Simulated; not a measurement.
**Hf2NF2 MXene bilayer (AA) in a perpendicular field**

Aim: how the Hf2NF2 MXene bilayer (AA) screens a field along its normal, and what the field does to its bands. A positive field points along +c.

Method: plane-wave DFT, PBE-D3(BJ), built-in PAW.

## 1. Set-up

The cell holds 10 atoms: 4 F, 4 Hf and 2 N. Its edges and angles: a = 3.217 Å, b = 3.217 Å, c = 55.168 Å, α = 90.0°, β = 90.0°, γ = 120.0°. Regions: layer 1: Hf2NF2 MXene, 5 atoms (2 F, 2 Hf and 1 N); layer 2: Hf2NF2 MXene, 5 atoms (2 F, 2 Hf and 1 N). Vacuum lies along c.

## 2. Relaxation

The starting cell is a guess, so the in-plane lattice and the atoms are relaxed first, with the slab cut off from its images along the normal.

Contents of input.yaml:

```yaml
crystal:
  lattice:
    - [3.2175, 0.0, 0.0]
    - [-1.60875, 2.7864367367, 0.0]
    - [0.0, 0.0, 55.1681591148]
  atoms:
    - { symbol: F, position: [0.3333333333, 0.6666666667, 0.3906238734] }
    - { symbol: Hf, position: [0.6666666667, 0.3333333333, 0.4100644351], spin: 1.0 }
    - { symbol: "N", position: [0.0, 0.0, 0.4330766181] }
    - { symbol: Hf, position: [0.3333333333, 0.6666666667, 0.4560888012], spin: 1.0 }
    - { symbol: F, position: [0.6666666667, 0.3333333333, 0.4755293629] }
    - { symbol: F, position: [0.3333333333, 0.6666666667, 0.5244706371] }
    - { symbol: Hf, position: [0.6666666667, 0.3333333333, 0.5439111988], spin: 1.0 }
    - { symbol: "N", position: [0.0, 0.0, 0.5669233819] }
    - { symbol: Hf, position: [0.3333333333, 0.6666666667, 0.5899355649], spin: 1.0 }
    - { symbol: F, position: [0.6666666667, 0.3333333333, 0.6093761266] }
  periodic: [true, true, false]
magnetization:
  spin_polarized: true
kpoints:
  mp_grid: { grid: [12, 12, 1] }
hamiltonian:
  xc: pbe
  dispersion: d3bj
scf:
  occupations: { method: fermi_dirac, width: 0.05 }
  convergence: { dr2_threshold: 1.0e-09 }
relax:
  f_tol: 0.004
  max_steps: 90
  cell: {}
output:
  write_potential: true
  write_density: true
  volumetric_format: npy
```

Launch:

```
$ dft run input.yaml --threads 4 --pin off --max-ram 6144MiB --backend cpu --events-out ev --progress --plain --runs-dir out
```

Numbers of over 12 decimals in the logs are rounded to 6 here.

Log:

```text
Warning: relax.cell: scf.convergence.dr2_threshold = 1e-9 eV is looser than the 2.05337271509e-10 eV advised for a relaxation that steers and ends on the stress (1e-10 eV for each atom of the cell: 10, times the square of relax.cell.stress_2d_tol = 0.05 N/m over 22.1 Å (the atoms' height at the walk's start and 5 Å past either face), 2.266e-2 GPa, over a crystal's default 0.05). What an SCF threshold leaves in a stress goes as its square root, and in the free energy as the threshold itself, and one threshold admits the most on a small cell: [figures from the program's tests cut] Set scf.convergence.dr2_threshold to 2.05337271509e-10 eV or tighter. [rest of the remark cut]
Engine: dft, x86_64-unknown-linux-gnu
Pseudopotentials: kind: paw
Pseudopotential: F, paw, valence charge 7, recommended cutoff 420 eV (normal), F.paw
Pseudopotential: Hf, paw, valence charge 26, recommended cutoff 420 eV (normal), Hf.paw
Pseudopotential: N, paw, valence charge 5, recommended cutoff 420 eV (normal), N.paw
Functional definition: PBE
  parameter kappa = 0.804
  parameter beta = 0.066725
  exchange = pbe_x(kappa = kappa, mu = beta*pi^2/3)
  correlation = pbe_c(beta = beta)
Crystal: 10 atoms, lattice volume = 494.602 Å³
Basis set: ecut = 420 eV, 9845 PW (Γ), exchange–correlation on 48×48×750 points (8 copies of the dense FFT grid, shifted against one another)
Bands: 88, of which v1, the nominal top of the filled ones, is band 71 counted from 1 (70 counted from 0)
Symmetry: 12 space group operations
Space group: P-3m1 (ITA 164), of the structure as read, at distance tolerance 7.9e-5 Å
Magnetic group: BNS 164.85 (UNI 1315), of the structure as read, at distance tolerance 7.9e-5 Å
k-points: 19 of 144
Non-local potential: F, projectors of the file, l = 0: 2, l = 1: 2, l = 2: 1
Non-local potential: Hf, projectors of the file, l = 0: 3, l = 1: 2, l = 2: 2, l = 3: 3
Non-local potential: N, projectors of the file, l = 0: 2, l = 1: 2, l = 2: 1
PAW form: soft (Blöchl's): semilocal exchange-correlation on the pseudo side does not see the compensation charge
PAW one-centre angular grid: F, 110 points (default); XC on 64 Gauss nodes
PAW one-centre angular grid: Hf, 590 points (default); XC on 64 Gauss nodes
PAW one-centre angular grid: N, 110 points (default); XC on 64 Gauss nodes
Initial density: superposition of atomic densities (neutral atoms: chi_scale 0, normalization atom)
Starting moments: Σ|m| = 4 μB on 4 of 10 sites
Initial wavefunctions: pseudopotential atomic-orbital guess
Functional: x = pbe(κ = 0.804, μ = 0.219515), c = pbe(β = 0.066725)
SCF iter   1: F=—  HF=-66906.308705 eV  |F-HF|=—  |Δ(HF+E_count)|=         —  Δρ=3.30e-2 (↑3.30e-2 ↓3.21e-2)  dr2=3.37e1  dr2_m=2.56e-1  M=1.250 μB ∫|m|=1.378 μB  β_m=0.30  ethr=3.10e-3  ⟨swp⟩=10.6  Hψ=19346  notcnv=0  defer=47
Mixer restart at iter 1: flushing history
preconditioner: auto → LDOS  [metal: Δε(μ)=0.042 eV  Ē_g=18.843 eV  σ=0.050 eV  W_gap=0.20  n_scr=38 (ndim 8)  ℏωp=19.3 eV  f_vac=0.732  D(μ)=3.80/eV (n_scr^D=20)]
spin=Collinear: LDOS preconditioning applied to the charge; magnetization (m = ρ↑ − ρ↓) channel mixes plain (no charge-response kernel on spin).
SCF iter   2: F=—  HF=-66900.933488 eV  |F-HF|=—  |Δ(HF+E_count)|=    5.38e0  Δρ=1.91e-2 (↑1.91e-2 ↓1.84e-2)  dr2=1.27e1  dr2_m=1.57e-1  M=0.968 μB ∫|m|=1.117 μB  β_m=0.50  ethr=3.10e-3  ⟨swp⟩=3.9  Hψ=7437  notcnv=0  defer=282
SCF iter   3: F=—  HF=-66898.265116 eV  |F-HF|=—  |Δ(HF+E_count)|=    2.67e0  Δρ=4.92e-3 (↑4.92e-3 ↓4.32e-3)  dr2=2.45e-1  dr2_m=2.80e-2  M=0.403 μB ∫|m|=0.536 μB  β_m=0.57  ethr=3.10e-3  ⟨swp⟩=4.6  Hψ=7618  notcnv=0  defer=291
SCF iter   4: F=—  HF=-66898.424852 eV  |F-HF|=—  |Δ(HF+E_count)|=         —  Δρ=2.50e-3 (↑2.50e-3 ↓2.24e-3)  dr2=3.91e-2  dr2_m=1.06e-2  M=0.107 μB ∫|m|=0.189 μB  β_m=0.57  ethr=1.72e-4  ⟨swp⟩=3.9  Hψ=8983  notcnv=0  defer=255
SCF iter   5: F=—  HF=-66898.440299 eV  |F-HF|=—  |Δ(HF+E_count)|=   1.54e-2  Δρ=1.01e-3 (↑1.01e-3 ↓8.90e-4)  dr2=6.33e-3  dr2_m=2.34e-3  M=0.057 μB ∫|m|=0.107 μB  β_m=0.72  ethr=2.75e-5  ⟨swp⟩=3.4  Hψ=7499  notcnv=0  defer=255
SCF iter   6: F=—  HF=-66898.448058 eV  |F-HF|=—  |Δ(HF+E_count)|=   7.76e-3  Δρ=3.54e-4 (↑3.54e-4 ↓3.54e-4)  dr2=1.50e-3  dr2_m=2.30e-4  M=0.019 μB ∫|m|=0.036 μB  β_m=0.60  ethr=4.46e-6  ⟨swp⟩=3.9  Hψ=8564  notcnv=0  defer=256
SCF iter   7: F=—  HF=-66898.446750 eV  |F-HF|=—  |Δ(HF+E_count)|=   1.31e-3  Δρ=1.67e-4 (↑1.38e-4 ↓1.67e-4)  dr2=1.62e-4  dr2_m=7.26e-5  M=0.009 μB ∫|m|=0.019 μB  β_m=0.80  ethr=1.06e-6  ⟨swp⟩=3.2  Hψ=7815  notcnv=0  defer=255
SCF iter   8: F=—  HF=-66898.446930 eV  |F-HF|=—  |Δ(HF+E_count)|=   1.80e-4  Δρ=5.13e-5 (↑3.32e-5 ↓5.13e-5)  dr2=2.21e-5  dr2_m=3.82e-6  M=0.002 μB ∫|m|=0.004 μB  β_m=0.75  ethr=1.14e-7  ⟨swp⟩=3.6  Hψ=8030  notcnv=0  defer=255
SCF iter   9: F=—  HF=-66898.446895 eV  |F-HF|=—  |Δ(HF+E_count)|=   3.52e-5  Δρ=1.68e-5 (↑1.48e-5 ↓1.68e-5)  dr2=1.70e-6  dr2_m=6.57e-7  M=0.000 μB ∫|m|=0.001 μB  β_m=0.87  ethr=1.56e-8  ⟨swp⟩=3.3  Hψ=7620  notcnv=0  defer=255
SCF iter  10: F=—  HF=-66898.446897 eV  |F-HF|=—  |Δ(HF+E_count)|=   1.98e-6  Δρ=7.97e-6 (↑5.86e-6 ↓7.97e-6)  dr2=9.16e-7  dr2_m=4.67e-8  M=0.000 μB ∫|m|=0.001 μB  β_m=0.80  ethr=1.20e-9  ⟨swp⟩=3.4  Hψ=8108  notcnv=0  defer=255
SCF iter  11: F=—  HF=-66898.446897 eV  |F-HF|=—  |Δ(HF+E_count)|=   5.40e-8  Δρ=2.00e-6 (↑1.98e-6 ↓2.00e-6)  dr2=6.42e-8  dr2_m=3.50e-9  M=0.000 μB ∫|m|=0.000 μB  β_m=0.64  ethr=6.45e-10  ⟨swp⟩=2.9  Hψ=7141  notcnv=0  defer=255
SCF iter  12: F=—  HF=-66898.446897 eV  |F-HF|=—  |Δ(HF+E_count)|=   2.91e-8  Δρ=9.29e-7 (↑9.29e-7 ↓8.50e-7)  dr2=6.54e-9  dr2_m=1.99e-9  M=0.000 μB ∫|m|=0.000 μB  β_m=0.62  ethr=4.52e-11  ⟨swp⟩=3.7  Hψ=8880  notcnv=0  defer=255
SCF iter  13: F=—  HF=-66898.446897 eV  |F-HF|=—  |Δ(HF+E_count)|=   1.14e-8  Δρ=4.55e-7 (↑4.55e-7 ↓4.31e-7)  dr2=6.73e-10  dr2_m=7.00e-10  M=0.000 μB ∫|m|=0.000 μB  β_m=0.80  ethr=4.61e-12  ⟨swp⟩=3.2  Hψ=7778  notcnv=0  defer=255
SCF iter  14: F=-66898.446897 eV  HF=-66898.446897 eV  |F-HF|=2.33e-10  |Δ(HF+E_count)|=   1.33e-8  Δρ=1.30e-7 (↑1.23e-7 ↓1.30e-7)  dr2=5.59e-11  dr2_m=6.22e-11  M=0.000 μB ∫|m|=0.000 μB  ethr=1.00e-12  ⟨swp⟩=9.3  Hψ=30287  notcnv=0
[...]
iter 4 met the thresholds in force, and the SCF goes on: an eigenvalue changes by 3.19 meV, over its tolerance of 0.05 meV (output.eigenvalues, Limitations)
SCF iter   4: F=-66900.505767 eV  HF=-66900.505766 eV  |F-HF|=9.29e-7  |Δ(HF+E_count)|=   6.68e-6  Δρ=2.14e-7 (↑2.14e-7 ↓2.12e-7)  dr2=4.23e-10  dr2_m=1.62e-12  M=-0.000 μB ∫|m|=0.000 μB  β_m=0.56  ethr=1.00e-12  ⟨swp⟩=19.9  Hψ=41741  notcnv=0
iter 5 met the thresholds in force, and the SCF goes on: an eigenvalue changes by 3.54 meV, over its tolerance of 0.05 meV (output.eigenvalues, Limitations)
SCF iter   5: F=-66900.505767 eV  HF=-66900.505767 eV  |F-HF|=3.75e-7  |Δ(HF+E_count)|=   5.53e-7  Δρ=8.40e-8 (↑8.40e-8 ↓8.17e-8)  dr2=4.35e-11  dr2_m=7.38e-13  M=-0.000 μB ∫|m|=0.000 μB  β_m=1.00  ethr=1.00e-12  ⟨swp⟩=11.3  Hψ=29335  notcnv=0
Mixer restart at iter 5: flushing history
SCF iter   6: F=-66900.505767 eV  HF=-66900.505767 eV  |F-HF|=1.34e-9  |Δ(HF+E_count)|=   3.76e-7  Δρ=7.40e-8 (↑7.40e-8 ↓7.19e-8)  dr2=1.05e-9  dr2_m=1.17e-13  M=-0.000 μB ∫|m|=0.000 μB  β_m=1.00  ethr=1.00e-12  ⟨swp⟩=11.9  Hψ=27979  notcnv=0  κ⁻¹=1.0e0(r=1)
iter 7 met the thresholds in force, and the SCF goes on: an eigenvalue changes by 0.15 meV, over its tolerance of 0.06 meV (output.eigenvalues, Limitations)
SCF iter   7: F=-66900.505767 eV  HF=-66900.505767 eV  |F-HF|=4.66e-10  |Δ(HF+E_count)|=  5.97e-10  Δρ=4.01e-8 (↑3.83e-8 ↓4.01e-8)  dr2=2.87e-10  dr2_m=8.73e-14  M=-0.000 μB ∫|m|=0.000 μB  β_m=1.00  ethr=1.00e-12  ⟨swp⟩=8.6  Hψ=23794  notcnv=0  κ⁻¹=4.3e-2(r=2)
SCF iter   8: F=-66900.505767 eV  HF=-66900.505767 eV  |F-HF|=1.14e-9  |Δ(HF+E_count)|=  2.62e-10  Δρ=2.83e-8 (↑2.56e-8 ↓2.83e-8)  dr2=7.74e-11  dr2_m=4.85e-14  M=-0.000 μB ∫|m|=0.000 μB  ethr=1.00e-12  ⟨swp⟩=8.4  Hψ=22777  notcnv=0
the starting moments were not kept: the SCF closed with an absolute magnetisation of 9.0e-7 μB, where they sum to 4 μB in size (4 sites). That is at most 0.1 of that sum. Measured as dr2_m measures the in/out step, that magnetisation stands 3.5e-14 eV from none, at or under the dr2_threshold of 1.0e-9 eV: it is no larger than a step whose dr2_m would equal this threshold.
SCF 13 converged in 8 iterations: F = -66900.505767 eV  dr2 = 7.74e-11
relax step  13: F+E_penalty+E_count = -66900.50576692 eV  Δ(F+E_penalty+E_count) = -6.281e-4 eV  max|allowed force component| = 3.275e-3 eV/Å  Δτ_max = 0.0000 Å  P = +0.010 N/m  Ω = 504.037 Å³  fix = [c, alpha, beta]  reactions: c +0.000 N/m  stress off target by 1.00e-2 N/m on what of the cell is left free  SCF on the basis re-selected at this cell (its energy is not comparable with the rows above)  (8 SCF iters)
basis re-selected at this cell: Δ(F+E_penalty+E_count) = -6.281e-4 eV, ΔP = +0.005 N/m vs the last step (what re-selecting the basis moved, of the pressure what is left beyond the Pulay correction that the steps carried, after the strain that the cell walked since its last selection, with what the two solves' SCF thresholds leave and, on support functions, any second-order correction that the steps lacked; it is no m [...]
WARN: The output density's exchange-correlation potential varies sharply where the density is thin. Do not read a vacuum level from v_tot or v_xc, or from such a field of the output density. On a cell that repeats whose density bears no net charge and no dipole along the vacuum's axis use v_es (v_loc + v_h of the components); under efield.dipole_correction with no amplitude use v_es + v_field, which holds any externa [...]
SCF converged after 8 iterations
an eigenvalue changed by more than its tolerance at an iteration that met the thresholds in force, so the SCF went on 3 times, its first undamped step at iteration 5: the last check found none over its tolerance
Magnetization: -0.0000 μB (71.0000 up, 71.0000 down)
Absolute magnetization: 0.0000 μB (∫|ρ↑−ρ↓|, with the PAW one-centre terms)
Spin contamination: 0.0000 ħ² per cell (⟨S²⟩ above its minimum at these occupations)
Per-site moments (μB) at R_I (Å): [(-5.805320081440242e-9, 0.952069), (-6.377057877132979e-8, 0.906651), (5.181501956811262e-8, 0.906646), (-5.684847089522321e-8, 0.906646), (-7.606378808700569e-9, 0.948234), (-7.606378832216773e-9, 0.948234), (-5.684847075669324e-8, 0.906646), (5.181501956313758e-8, 0.906646), (-6.377057882112402e-8, 0.906651), (-5.805320062607066e-9, 0.952069)]
Free energy (F): -66900.505767 eV
Harris-Foulkes:  -66900.505767 eV  (|F-HF|=1.14e-9)
Internal energy: -66900.476176 eV  (E = F + TS)
E sigma→0 (E₀):  -66900.490971 eV
Entropy (-TS):   -0.029591 eV (-2.959 meV/atom)
Fermi energy:    -3.210920 eV
--- Per-component energies (eV) ---
  E_band       = -3021.844121
  E_kinetic    = 2794.595594
  E_local      = -1893149.990275  (includes V_loc(G=0)·N_el)
  E_nonlocal   = -4593.105521
  E_hartree    = 944079.416861
  E_xc         = -1642.646197
  E_vxc        = -1632.038978  (∫ρ·V_xc dr)
  E_paw        = -28763.188998  (= ΣΔE_a)
  E_vpaw       = 5399.848613  (= ΣTr[D̂ρ^β])
  E_aug_tail   = 0.008431  (compensation charges beyond the density's cutoff)
  E_ewald      = 914376.485189
  E_disp       = -2.051260  (pairwise vdW)
  E_smearing   = -0.029591  (= −TS)
  E_closure    = 0.000000  (closes the sum)
  Σ components = -66900.505767   (vs F -66900.505767, Δ=0.00e0)
--- Forces (eV/Å), atoms counted from 1 ---
  atom   1  F      0.00000000     0.00000000    -0.00076082
  atom   2  Hf     0.00000000    -0.00000000     0.00293642
  atom   3  N      0.00000000     0.00000000     0.00031800
  atom   4  Hf    -0.00000000     0.00000000    -0.00327466
  atom   5  F      0.00000000    -0.00000000     0.00209243
  atom   6  F      0.00000000     0.00000000    -0.00209243
  atom   7  Hf     0.00000000    -0.00000000     0.00327466
  atom   8  N      0.00000000    -0.00000000    -0.00031800
  atom   9  Hf    -0.00000000     0.00000000    -0.00293642
  atom  10  F      0.00000000    -0.00000000     0.00076082
  max |Σ_I F_I| component: 2.31e-17 eV/Å
--- 2D stress c σ (N/m, compression-positive) ---
        0.010004       0.000000       0.000000
        0.000000       0.010004       0.000000
        0.000000       0.000000       0.000000
  P = ½ c Tr σ = 0.0100 N/m
--- Band table (eV; the first three rows and the last of 38) ---
  k-point 0 ↑: bands = [... 67 lower, -9.0481, -3.7666, -3.7666, -3.7571, -3.7571, -3.3875, -3.0606, -2.7994, ... 13 higher]
  k-point 1 ↑: bands = [... 67 lower, -9.0801, -4.1043, -4.0881, -3.6092, -3.5989, -3.0757, -2.9559, -2.8444, ... 13 higher]
  k-point 2 ↑: bands = [... 67 lower, -9.1449, -4.7228, -4.7010, -3.1568, -3.1456, -2.9366, -2.9042, -2.4423, ... 13 higher]
  k-point 18 ↓: bands = [... 67 lower, -9.2607, -3.4269, -3.4168, -3.3291, -3.3291, -3.2470, -3.2470, -0.8726, ... 13 higher]
  the weakly bound empty levels are not read free of the cell's end (no_gap_told)
--- Relaxed structure (11 steps of the walk, 11 accepted, 2 SCFs on fresh bases) ---
  F+E_penalty+E_count = -66900.50576692 eV   max|allowed force component| = 3.275e-3 eV/Å   (the final SCF, on the basis selected at the relaxed cell)
  cell:  # Å, volume = 504.0369 Å³
    - [3.248042, 0, 0]
    - [-1.624021, 2.812887, 0]
    - [0, 0, 55.1681591148]
  atoms:
    - { symbol: F, position: [0.333333, 0.666667, 0.390701] }
    - { symbol: Hf, position: [0.666667, 0.333333, 0.415091] }
    - { symbol: N, position: [-3.54738663767857e-18, 0, 0.435872] }
    - { symbol: Hf, position: [0.333333, 0.666667, 0.456653] }
    - { symbol: F, position: [0.666667, 0.333333, 0.480752] }
    - { symbol: F, position: [0.333333, 0.666667, 0.519248] }
    - { symbol: Hf, position: [0.666667, 0.333333, 0.543347] }
    - { symbol: N, position: [3.547386637678502e-18, 0, 0.564128] }
    - { symbol: Hf, position: [0.333333, 0.666667, 0.584909] }
    - { symbol: F, position: [0.666667, 0.333333, 0.609299] }
```

The job ended after 7.4 min (4 threads of Intel Xeon Platinum 8488C (Sapphire Rapids), shared host; peak memory 2.2 GiB; 29 min of CPU time).

Relaxation path:

```csv
step,energy less that of the first step (eV),largest force component (eV/Å),volume (Å³)
1,0.0000,4.6336,494.60
2,-1.8661,1.2816,498.85
3,-2.0370,0.0967,494.87
4,-2.0396,0.0491,494.44
5,-2.0406,0.0941,495.20
6,-2.0452,0.1664,497.78
7,-2.0477,0.1199,501.71
8,-2.0497,0.0317,502.85
9,-2.0491,0.0114,503.63
10,-2.0493,0.0026,503.44
11*,-2.0587,0.0025,503.44
12,-2.0582,0.0032,504.04
13*,-2.0589,0.0033,504.04
```

Relaxation steps marked * repeat the geometry before them on a plane-wave basis chosen anew for their cell, so energy and pressure can jump there.

Forces are held to the 12 operations that the run works with; a distortion that breaks them can't arise in this run.

```csv
cell as run,before,after,change
a (Å),3.217,3.248,+0.9 %
b (Å),3.217,3.248,+0.9 %
```

The atoms that moved most (Å, along periodic axes as changes of fractional coordinates times the final cell, across vacuum about the mean position):

```csv
atom,dx,dy,dz,length
F6,0.000,0.000,-0.288,0.288
F5,0.000,0.000,0.288,0.288
Hf9,0.000,0.000,-0.277,0.277
Hf2,0.000,0.000,0.277,0.277
N3,0.000,0.000,0.154,0.154
N8,0.000,0.000,-0.154,0.154
Hf4,0.000,0.000,0.031,0.031
Hf7,0.000,0.000,-0.031,0.031
```

This step gave:

* energy at zero smearing: -66900.4910 eV

The lattice constant a goes from 3.217 to 3.248 Å.

(Continued in part 2 of 3.)

[Logs are printed without paths, hosts, clocks, repeated set-up lines and the standing remarks that a program may print on its own settings, such as how far it seeks lower states.]

[Hosts, paths, dates, database ids (printed as entryN), source tags and the programs' standing remarks are cut or masked in the printed files.]

[Maps of the electrostatic potential energy from the program leave out the sawtooth potential of an applied field or a dipole correction, so their vacuum need not be flat; planar profiles and work functions include it.]
